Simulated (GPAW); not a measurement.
**zinc-blende (AlAs)₁₋ₓ(InAs)ₓ at x = 0.25: the As K absorption edge**

The cell holds 16 atoms: 6 Al, 8 As and 2 In. Its edges and angles: a = 8.146 Å, b = 8.146 Å, c = 8.146 Å, α = 60.0°, β = 60.0°, γ = 60.0°. 16-atom zinc-blende cell, 2 of 8 Al sites taken by In at random, lattice constants typed for the ends and interpolated (Vegard), atoms relaxed.

- method: X-ray absorption from dipole matrix elements to empty bands, plane-wave PAW LDA (and 2 further levels or steps)
- program: GPAW 26.7.0
- settings of one run: absorber element As, edge K, core hole XCH, cutoff 400 eV, 3×3×3 k-mesh, smearing width 0.04 eV, charge keyword -1 e, hole distance 8.146 Å, k mesh spectrum 4×4×4, empty bands 195, core width tabulated 2.14 eV
- cost: 6 runs, 14 min in all on 4 MPI ranks of Intel Xeon Platinum 8488C (Sapphire Rapids), shared host (the runs of this entry)
- absorber and edge: As K, atom 2 of the ground-state input (counted from 1)
- surroundings: 3 Al at 2.46 Å and 1 In at 2.59 Å (distorted tetrahedral)
- highest intensity below 24 eV: 4.2 eV above the zero, height 1.42

The As K edge of atom 2, with 3 Al at 2.46 Å and 1 In at 2.59 Å (distorted tetrahedral), has its highest intensity of the first 24 eV at 4.2 eV above the zero, 1.4 times the mean level of the first 20 eV (Gaussian full width 2.14 eV up to 4 eV, rising linearly to 3.5 eV at 25 eV). The script folds with a Gaussian, whereas the core hole's own line is a Lorentzian, so the onset is too steep and the first peak too high.

[Hosts, paths, dates, database ids (printed as entryN), source tags and the programs' standing remarks are cut or masked in the printed files.]

[Lists of maxima count a maximum above −3 eV only where it reaches 4 % of the highest in the window and stands out from its surroundings by 2 % of it (1.5 % where it reaches 55 %); shoulders and weaker maxima are passed over, and of the rest the first, up to two pre-edge ones and the few strongest are named.]
